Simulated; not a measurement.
Planning a run of the program on H5PbCI3N2 (CH(NH2)2PbI3). The input:

The structure was built from a prototype and need not be the compound's stable phase.

```yaml
crystal:
  lattice:
    - [6.3344031086, 0.2161095359, 0.2133273885]
    - [0.2161095359, 6.3690812554, 0.2182275684]
    - [0.2133273885, 0.2182275684, 6.3704061637]
  atoms:
    - { symbol: C, position: [-1.17182e-05, 0.9533767748, 0.0476515427] }
    - { symbol: H, position: [0.0003080961, 0.8278515209, 0.1732933658] }
    - { symbol: "N", position: [0.8663614781, -0.0539645133, 0.900477211] }
    - { symbol: "N", position: [0.1331679704, 0.1009054593, 0.0544979697] }
    - { symbol: H, position: [0.7626977018, 0.8289713642, -0.0901077776] }
    - { symbol: H, position: [0.2371582119, 1.0919112877, 0.1713352273] }
    - { symbol: H, position: [0.8584607287, 0.0570306022, 0.7773481415] }
    - { symbol: H, position: [0.1402073433, 0.2239628276, 0.9433284341] }
    - { symbol: Pb, position: [0.50010429, 0.4989451095, 0.5026221397] }
    - { symbol: I, position: [0.4851554608, 0.5377850929, 0.0044429162] }
    - { symbol: I, position: [0.5152406272, -0.003253406, 0.4623133335] }
    - { symbol: I, position: [0.0001232826, 0.450308254, 0.5501340741] }
kpoints:
  mp_grid: { grid: [2, 2, 2] }
  band_path:
    path:
      - [0.0, 0.0, 0.0]
      - [0.5, 0.0, 0.0]
      - [0.5, 0.5, 0.0]
      - [0.5, 0.5, 0.5]
      - [0.45, 0.45, 0.45]
    npoints: 1
hamiltonian:
  xc: hse06
scf:
  occupations: { method: fixed }
  n_extra_bands: 8
output:
  eigenvalues: true
```

```sh
dft run input.yaml --threads 3 --pin off --max-ram 92160MiB --backend cuda --events-out ev --progress --plain --runs-dir out --devices 1 --max-vram 13GiB
```

Estimate wall time and host memory on 1 × NVIDIA H100 80GB HBM3 (shared by 6 runs) with 3 threads of AMD EPYC 7R13 (Zen 3), shared host.

It took 29 s; on shared hardware allow 15 s to 59 s. Peak host memory was 1.3 GiB. The sizes that set the cost: 4999 plane waves a state, 8 irreducible k points and 13 SCF cycles.

Exact exchange couples every pair of k points and filled bands, so it costs far more than a semilocal run.

[Paths, hosts, dates, memory and timing lines, banners, echoed tables and standing remarks are left out of the program output.]

[Logs are printed without paths, hosts, clocks, repeated set-up lines and the standing remarks that a program may print on its own settings, such as how far it seeks lower states.]

[Runs of the session that timed out or met a known fault of the program may be left out.]

[Cells called generated may have been cut or substituted from an entry of the Crystallography Open Database or the Materials Project.]

[Hosts, paths, dates, database ids (printed as entryN), source tags and the programs' standing remarks are cut or masked in the printed files.]
